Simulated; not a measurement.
**A bimetallic surface: Mg on Al(100), three quarters in the top layer, both faces**

Aim: core-level shifts, shell centres and work function of Mg on Al(100), three quarters in the top layer, both faces.

Main program and level: unnamed code; DFT, PBE, plane-wave PAW, default files, scalar-relativistic.

## (1) The starting structure

The cell holds 5 atoms: 5 Al. Its edges and angles: a = 2.857 Å, b = 2.857 Å, c = 22.080 Å, α = 90.0°, β = 90.0°, γ = 90.0°. It derives from Al. Vacuum lies along c.

## (2) The clean face

The clean face is the reference for what the added atoms change.

The input, input.yaml:

```yaml
crystal:
  lattice:
    - [2.856711396, 0.0, 0.0]
    - [0.0, 2.856711396, 0.0]
    - [0.0, 0.0, 22.08]
  atoms:
    - { symbol: Al, position: [0.0, 0.0, 0.682971014] }
    - { symbol: Al, position: [0.5, 0.5, 0.591485507] }
    - { symbol: Al, position: [0.0, 0.0, 0.5] }
    - { symbol: Al, position: [0.5, 0.5, 0.408514493] }
    - { symbol: Al, position: [0.0, 0.0, 0.317028986] }
kpoints:
  mp_grid: { grid: [14, 14, 1] }
scf:
  occupations: { method: fermi_dirac, width: 0.05 }
  n_extra_bands: 12
hamiltonian:
  xc: pbe
  pseudopotentials: { kind: paw }
output:
  forces: true
  write_potential: true
  volumetric_format: []
  efg: { contact_densities: true }
  dos:
    projected: true
    de: 0.05
    e_range: [-30, 12]
    method: { smearing: { sigma: 0.1, scheme: gaussian } }
relax:
  f_tol: 0.03
  max_steps: 50
  constraints: [{ sites: [2] }]
```

Started as:

```bash
dft run input.yaml --threads 4 --pin off --max-ram 12288MiB --backend cpu --events-out ev --progress --plain --runs-dir out
```

Numbers of over 12 decimals in the logs are rounded to 6 here.

The program printed:

```text
scf.n_extra_bands = 12 over 8 filled bands (N_el = 15.0): the run solves 20 bands
Engine: dft, x86_64-unknown-linux-gnu
Pseudopotentials: kind: paw
Pseudopotential: Al, paw, valence charge 3, recommended cutoff 420 eV (normal), Al.paw
Functional definition: PBE
  parameter kappa = 0.804
  parameter beta = 0.066725
  exchange = pbe_x(kappa = kappa, mu = beta*pi^2/3)
  correlation = pbe_c(beta = beta)
Crystal: 5 atoms, lattice volume = 180.190 Å³
Basis set: ecut = 420 eV, 3525 PW (Γ), exchange–correlation on 40×40×300 points (8 copies of the dense FFT grid, shifted against one another)
Bands: 20, of which v1, the nominal top of the filled ones, is band 8 counted from 1 (7 counted from 0)
Symmetry: 16 space group operations
Space group: P4/mmm (ITA 123), of the structure as read, at distance tolerance 5.6e-5 Å
k-points: 36 of 196
Non-local potential: Al, projectors of the file, l = 0: 2, l = 1: 2, l = 2: 1
PAW form: soft (Blöchl's): semilocal exchange-correlation on the pseudo side does not see the compensation charge
PAW one-centre angular grid: Al, 110 points (default); XC on 64 Gauss nodes
Initial density: superposition of atomic densities (neutral atoms: chi_scale 0, normalization atom), corrected by the library's trained network
Initial wavefunctions: pseudopotential atomic-orbital guess
Functional: x = pbe(κ = 0.804, μ = 0.219515), c = pbe(β = 0.066725)
SCF iter   1: F=—  HF=-2686.563488 eV  |F-HF|=—  |Δ(HF+E_count)|=         —  Δρ=1.03e-3  dr2=5.79e-3  ethr=1.77e-3  ⟨swp⟩=8.9  Hψ=5466  notcnv=0  defer=47
preconditioner: auto → LDOS  [metal: Δε(μ)=0.010 eV  Ē_g=8.665 eV  σ=0.050 eV  W_gap=0.05  n_scr=12 (ndim 8)  ℏωp=10.7 eV  f_vac=0.419  D(μ)=3.04/eV (n_scr^D=12)  β→1.0]
SCF iter   2: F=—  HF=-2686.563301 eV  |F-HF|=—  |Δ(HF+E_count)|=   1.87e-4  Δρ=4.10e-4  dr2=6.59e-4  ethr=3.86e-5  ⟨swp⟩=2.9  Hψ=1525  notcnv=0  defer=137
SCF iter   3: F=—  HF=-2686.563413 eV  |F-HF|=—  |Δ(HF+E_count)|=   1.12e-4  Δρ=1.15e-4  dr2=1.42e-4  ethr=4.40e-6  ⟨swp⟩=2.4  Hψ=917  notcnv=0  defer=137
iter 4 did not close the SCF: its close was put off for the readings that it lacked (scf_convergence_deferred on its scf_iter line)
SCF iter   4: F=-2686.563412 eV  HF=-2686.563408 eV  |F-HF|=3.49e-6  |Δ(HF+E_count)|=   4.79e-6  Δρ=3.15e-5  dr2=3.96e-6  ethr=9.45e-7  ⟨swp⟩=2.2  Hψ=780  notcnv=0  defer=136
iter 5 did not close the SCF: its close was put off for the readings that it lacked (scf_convergence_deferred on its scf_iter line)
SCF iter   5: F=-2686.563413 eV  HF=-2686.563413 eV  |F-HF|=3.03e-7  |Δ(HF+E_count)|=   4.89e-6  Δρ=6.45e-6  dr2=1.27e-7  ethr=2.64e-8  ⟨swp⟩=2.4  Hψ=986  notcnv=0  defer=136
SCF iter   6: F=-2686.563413 eV  HF=-2686.563413 eV  |F-HF|=2.59e-9  |Δ(HF+E_count)|=   3.27e-7  Δρ=1.51e-6  dr2=1.43e-8  ethr=8.45e-10  ⟨swp⟩=13.0  Hψ=5135  notcnv=0
SCF 1 converged in 6 iterations: F = -2686.563413 eV  dr2 = 1.43e-8
  greatest PAW one-centre occupation: 0.476 electrons in one spin orbital (limit 2), on the Al atom at site 4 (counted from 0), in its partial waves of l = 0
relax step   1: F+E_penalty+E_count = -2686.56341341 eV  Δ(F+E_penalty+E_count) = +0.000e0 eV  max|allowed force component| = 7.737e-2 eV/Å  Δτ_max = 0.0000 Å  (6 SCF iters, dr2 threshold 2.25e-5 eV, accepted)
Initial density: handed on by an earlier stage of this run
Initial wavefunctions: those handed on with the density
iter 1 solved again at ethr=5.94e-4 eV; its pass at ethr=3.10e-3 eV (dr2=8.91e-2 eV) is discarded
SCF iter   1: F=—  HF=-2686.574397 eV  |F-HF|=—  |Δ(HF+E_count)|=         —  Δρ=1.58e-3  dr2=8.64e-2  ethr=5.94e-4  ⟨swp⟩=1.4  Hψ=3371  notcnv=0  defer=166
preconditioner: auto → LDOS  [metal: Δε(μ)=0.014 eV  Ē_g=8.561 eV  σ=0.050 eV  W_gap=0.07  n_scr=12 (ndim 8)  ℏωp=10.7 eV  f_vac=0.410  D(μ)=3.09/eV (n_scr^D=12)  β→1.0]
SCF iter   2: F=—  HF=-2686.568916 eV  |F-HF|=—  |Δ(HF+E_count)|=   5.48e-3  Δρ=5.19e-4  dr2=4.06e-3  ethr=5.76e-4  ⟨swp⟩=1.5  Hψ=591  notcnv=0  defer=167
SCF iter   3: F=—  HF=-2686.568468 eV  |F-HF|=—  |Δ(HF+E_count)|=   4.49e-4  Δρ=2.32e-4  dr2=3.91e-4  ethr=2.70e-5  ⟨swp⟩=2.1  Hψ=959  notcnv=0  defer=167
SCF iter   4: F=—  HF=-2686.568424 eV  |F-HF|=—  |Δ(HF+E_count)|=   4.34e-5  Δρ=3.03e-5  dr2=3.46e-6  ethr=2.60e-6  ⟨swp⟩=1.9  Hψ=647  notcnv=0  defer=167
SCF iter   5: F=—  HF=-2686.568792 eV  |F-HF|=—  |Δ(HF+E_count)|=   3.67e-4  Δρ=9.76e-6  dr2=6.11e-7  ethr=2.30e-8  ⟨swp⟩=2.1  Hψ=958  notcnv=0  defer=167
SCF iter   6: F=-2686.568791 eV  HF=-2686.568791 eV  |F-HF|=4.38e-9  |Δ(HF+E_count)|=   7.94e-8  Δρ=1.52e-6  dr2=1.47e-8  ethr=6.67e-10  ⟨swp⟩=12.6  Hψ=4794  notcnv=0
SCF 2 converged in 6 iterations: F = -2686.568791 eV  dr2 = 1.47e-8
  greatest PAW one-centre occupation: 0.477 electrons in one spin orbital (limit 2), on the Al atom at site 4 (counted from 0), in its partial waves of l = 0
relax step   2: F+E_penalty+E_count = -2686.56879148 eV  Δ(F+E_penalty+E_count) = -5.378e-3 eV  max|allowed force component| = 3.820e-2 eV/Å  Δτ_max = 0.0635 Å  (6 SCF iters, accepted)
SCF iter   1: F=—  HF=-2686.571178 eV  |F-HF|=—  |Δ(HF+E_count)|=         —  Δρ=9.11e-4  dr2=3.16e-2  ethr=1.84e-3  ⟨swp⟩=3.0  Hψ=1819  notcnv=0  defer=166
preconditioner: auto → LDOS  [metal: Δε(μ)=0.010 eV  Ē_g=8.541 eV  σ=0.050 eV  W_gap=0.05  n_scr=12 (ndim 8)  ℏωp=10.7 eV  f_vac=0.409  D(μ)=2.81/eV (n_scr^D=10)  β→1.0]
SCF iter   2: F=—  HF=-2686.569239 eV  |F-HF|=—  |Δ(HF+E_count)|=   1.94e-3  Δρ=2.30e-4  dr2=7.24e-4  ethr=2.11e-4  ⟨swp⟩=1.9  Hψ=1099  notcnv=0  defer=164
SCF iter   3: F=—  HF=-2686.569112 eV  |F-HF|=—  |Δ(HF+E_count)|=   1.27e-4  Δρ=3.48e-5  dr2=2.18e-5  ethr=4.83e-6  ⟨swp⟩=2.0  Hψ=889  notcnv=0  defer=164
SCF iter   4: F=—  HF=-2686.569463 eV  |F-HF|=—  |Δ(HF+E_count)|=   3.52e-4  Δρ=5.56e-6  dr2=1.10e-7  ethr=1.45e-7  ⟨swp⟩=1.8  Hψ=716  notcnv=0  defer=164
SCF iter   5: F=-2686.569463 eV  HF=-2686.569463 eV  |F-HF|=9.62e-10  |Δ(HF+E_count)|=   1.53e-7  Δρ=1.38e-6  dr2=9.66e-9  ethr=6.67e-10  ⟨swp⟩=14.1  Hψ=4833  notcnv=0
SCF 3 converged in 5 iterations: F = -2686.569463 eV  dr2 = 9.66e-9
relax step   3: F+E_penalty+E_count = -2686.56946328 eV  Δ(F+E_penalty+E_count) = -6.718e-4 eV  max|allowed force component| = 1.302e-2 eV/Å  Δτ_max = 0.0285 Å  (5 SCF iters, accepted)
NSCF: frozen V_eff on 36 k-points
the band table was solved once a step of the walk had ended and its energy, with any forces and stress, was formed, with the checks that follow a solve (5700 applications of the Hamiltonian). They found nothing against the state; the energy, forces and stress were not computed again (output.eigenvalues in the input reference)
WARN: The output density's exchange-correlation potential varies sharply where the density is thin. Do not read a vacuum level from v_tot or v_xc, or from such a field of the output density. On a cell that repeats whose density bears no net charge and no dipole along the vacuum's axis use v_es (v_loc + v_h of the components); under efield.dipole_correction with no amplitude use v_es + v_field, which holds any externa [...]
SCF converged after 5 iterations
Free energy (F): -2686.569463 eV
Harris-Foulkes:  -2686.569463 eV  (|F-HF|=9.62e-10)
Internal energy: -2686.546191 eV  (E = F + TS)
E sigma→0 (E₀):  -2686.557827 eV
Entropy (-TS):   -0.023272 eV (-4.654 meV/atom)
Fermi energy:    1.370545 eV
--- Per-component energies (eV) ---
  E_band       = -40.612117
  E_kinetic    = 107.625191
  E_local      = -2547.694679  (includes V_loc(G=0)·N_el)
  E_nonlocal   = 52.221909
  E_hartree    = 1252.770158
  E_xc         = -195.277094
  E_vxc        = -140.225251  (∫ρ·V_xc dr)
  E_paw        = -2336.387988  (= ΣΔE_a)
  E_vpaw       = -18.077050  (= ΣTr[D̂ρ^β])
  E_aug_tail   = -0.000011  (compensation charges beyond the density's cutoff)
  E_ewald      = 980.196322
  E_smearing   = -0.023272  (= −TS)
  E_closure    = -0.000000  (closes the sum)
  Σ components = -2686.569463   (vs F -2686.569463, Δ=0.00e0)
--- Forces (eV/Å), atoms counted from 1 ---
  atom   1  Al     0.00000000     0.00000000     0.00052428
  atom   2  Al    -0.00000000     0.00000000    -0.01301674
  atom   3  Al    -0.00000000     0.00000000     0.00000000
  atom   4  Al     0.00000000     0.00000000     0.01301674
  atom   5  Al     0.00000000     0.00000000    -0.00052428
  max |Σ_I F_I| component: 1.30e-18 eV/Å
--- PAW observables at the nuclei: V_zz in 10²¹ V/m², potentials from the cell's mean, atoms counted from 1 ---
  atom   1  Al V_zz =    +1.164138   η = 0.0000   by run symmetry: allowed
            electrostatic potential = -1221.898331 V   contact ρ = 10089.872515 e/Å³
  atom   2  Al V_zz =    -0.036754   η = 0.0000   by run symmetry: allowed
            electrostatic potential = -1221.848373 V   contact ρ = 10086.970609 e/Å³
  atom   3  Al V_zz =    -0.076128   η = 0.0000   by run symmetry: allowed
            electrostatic potential = -1221.807825 V   contact ρ = 10087.299673 e/Å³
  atom   4  Al V_zz =    -0.036754   η = 0.0000   by run symmetry: allowed
            electrostatic potential = -1221.848373 V   contact ρ = 10086.970609 e/Å³
  atom   5  Al V_zz =    +1.164138   η = 0.0000   by run symmetry: allowed
            electrostatic potential = -1221.898331 V   contact ρ = 10089.872515 e/Å³
--- Band table (eV; the first three rows and the last of 36) ---
  k-point 0: bands = [... 4 lower, -2.6704, -0.8007, 2.1851, 4.3444, 5.2462, 6.5172, 6.7208, 7.0635, ... 8 higher]
  k-point 1: bands = [... 4 lower, -2.5805, -0.7149, 2.2703, 4.4301, 5.3254, 5.3916, 6.1701, 6.6239, ... 8 higher]
  k-point 2: bands = [... 4 lower, -2.3115, -0.4578, 2.5058, 3.4233, 4.1644, 4.7445, 5.5444, 5.6177, ... 8 higher]
  k-point 35: bands = [... 4 lower, 0.1935, 0.2817, 0.9260, 1.0509, 1.0509, 1.3380, 2.4161, 2.6882, ... 8 higher]
--- Relaxed structure (3 steps of the walk, 3 accepted, 0 SCFs on fresh bases) ---
  F+E_penalty+E_count = -2686.56946328 eV   max|allowed force component| = 1.302e-2 eV/Å
  atoms:
    - { symbol: Al, position: [0, 0, 0.687137] }
    - { symbol: Al, position: [0.500000, 0.500000, 0.594008] }
    - { symbol: Al, position: [0.0, 0.0, 0.500000] }
    - { symbol: Al, position: [0.500000, 0.500000, 0.405992] }
    - { symbol: Al, position: [0, 0, 0.312863] }
```

Wall time 2.1 s (4 threads of AMD EPYC 9R45, shared host); peak memory 0.54 GiB; 7.1 s of CPU time.

Step by step:

```
step  energy less that of the first step (eV)  largest force component (eV/Å)
   1                                   0.0000                          0.0774
   2                                  -0.0054                          0.0382
   3                                  -0.0060                          0.0130
```

The run keeps the 16 symmetry operations that it works with, so distortions that break them were not tested.

The atoms that moved most (Å):

```csv
atom,dx,dy,dz,length
Al5,0.000,0.000,-0.092,0.092
Al1,0.000,0.000,0.092,0.092
Al4,0.000,0.000,-0.056,0.056
Al2,0.000,0.000,0.056,0.056
```

The relaxed structure:

```cif
data_structure
_symmetry_space_group_name_H-M 'P 1'
_symmetry_Int_Tables_number 1
_cell_length_a 2.8567
_cell_length_b 2.8567
_cell_length_c 22.0800
_cell_angle_alpha 90.000
_cell_angle_beta 90.000
_cell_angle_gamma 90.000
_cell_volume 180.19
loop_
_atom_site_label
_atom_site_type_symbol
_atom_site_fract_x
_atom_site_fract_y
_atom_site_fract_z
_atom_site_occupancy
Al1 Al 0.00000 0.00000 0.68714 1
Al2 Al 0.50000 0.50000 0.59401 1
Al3 Al 0.00000 0.00000 0.50000 1
Al4 Al 0.50000 0.50000 0.40599 1
Al5 Al 0.00000 0.00000 0.31286 1
```

This step gave:

- free energy: -2686.5695 eV
- energy at zero smearing: -2686.5578 eV
- smearing term TS: 0.02327 eV
- Fermi energy: 1.371 eV
- symmetry operations: 16
- zero of energy: Fermi level
- share of occupied states in no projected shell: 0.0147 of the occupied states in the window
- DOS at the Fermi level: 2.991 states/eV/cell
- work function, upper face: 4.291 eV
- work function, lower face: 4.291 eV

This run's widths, added to any smearing of the DOS itself: Gaussian 0.6 eV, Lorentzian 0.2 eV plus 0.08 an eV of depth. Intensity against binding energy, zero at the Fermi level; values in % of the maximum within 13 eV:

```
binding energy (eV)  21.2 eV  150 eV  1486.7 eV  5414.7 eV  9251.7 eV
               -1.0     4.61    4.52       4.63       4.65       4.66
               -0.5     11.9    12.1       11.8       11.7       11.7
                0.0     48.5    50.7       48.2       47.5       47.4
                0.5     90.3    91.1       90.1       89.9       89.9
                1.0     97.7    98.3       97.6       97.4       97.4
                1.5     89.7    91.7       89.2       88.5       88.4
                2.0     96.4    95.1       96.3       96.5       96.5
                2.5     96.0    89.7       96.9       98.7       98.9
                3.0     93.7    85.8       95.0       97.4       97.7
                3.5     93.5    83.2       95.3       98.4       98.9
                4.0     89.0    78.0       90.8       94.1       94.6
                4.5     77.3    68.7       78.7       81.2       81.6
                5.0     77.1    68.5       78.5       81.0       81.4
                5.5     72.2    64.0       73.5       75.9       76.2
                6.0     70.8    62.5       72.2       74.6       75.0
                6.5     63.2    55.6       64.6       66.8       67.1
                7.0     57.3    50.3       58.6       60.7       61.0
                7.5     54.9    47.6       56.2       58.4       58.7
                8.0     50.9    43.4       52.4       54.6       54.9
                8.5     45.2    37.7       46.7       49.0       49.3
                9.0     40.3    32.5       41.8       44.2       44.6
                9.5     35.7    27.5       37.3       39.8       40.2
               10.0     28.4    21.0       30.0       32.3       32.7
               10.5     20.0    14.2       21.2       23.0       23.3
               11.0     11.5    8.17       12.2       13.2       13.4
               11.5        -    4.68       6.69       7.21       7.29
               12.0        -    3.09       4.24       4.54       4.59
```

The planar mean, electrostatic potential oscillates, so the rows of the table below give means over windows of 2.06 Å about each position, cut where the curve ends. Its maxima inside the range that stand out by 2 % of the span (Å: eV): 7.9: -1.80, 10.0: -1.67, 12.1: -1.67, 14.1: -1.80. Its minima: 6.9: -5.86, 9.0: -6.07, 11.0: -6.11, 13.1: -6.07, 15.2: -5.86.

From the Fermi level. Table of planar mean, electrostatic potential by z; means over each step:

```csv
z (Å),"planar mean, electrostatic potential (eV)"
1.03,4.29
3.09,4.28
5.15,2.87
7.21,-4.31
9.27,-4.47
11.33,-4.48
13.39,-4.50
15.45,-3.50
17.51,3.94
19.57,4.29
21.63,4.29
```

Recipe: projected DOS times atomic cross section and asymmetry factor (linear light, 0° from the polarisation), occupied states only, Fermi edge at 300 K, a Lorentzian width of 0.2 eV growing by 0.08 eV per eV of binding energy, and a resolution of 0.6 eV. Each atom is damped by exp[−depth/(λ cos θ)], θ = 0° from the normal, λ from the universal curve. Curves are cut 10 eV under the photon energy, above any shell that the free atom's threshold puts out of reach, or at the lower edge of the window: 11.2 eV at 21.2 eV, 12.4 eV at 150 eV, 12.4 eV at 1486.7 eV, 12.4 eV at 5414.7 eV and 12.4 eV at 9251.7 eV. Matrix elements of the solid and inelastic losses aren't modelled, nor non-dipole terms, which matter above 3 keV.

How the area divides among the shells (%):

```
shell  21.2 eV  150 eV  1486.7 eV  5414.7 eV  9251.7 eV
Al 3s     81.8    47.6       87.4       97.0       98.3
Al 3p     18.2    52.4       12.6        3.0        1.7
```

At the Fermi level the DOS is 2.99 states/eV a cell, and on the broadened curves Al 3p holds 69 % of the total there.

(Continued in part 2 of 5.)

[Logs are printed without paths, hosts, clocks, repeated set-up lines and the standing remarks that a program may print on its own settings, such as how far it seeks lower states.]

[Hosts, paths, dates, database ids (printed as entryN), source tags and the programs' standing remarks are cut or masked in the printed files.]

[Maps of the electrostatic potential energy from the program leave out the sawtooth potential of an applied field or a dipole correction, so their vacuum need not be flat; work functions include it.]
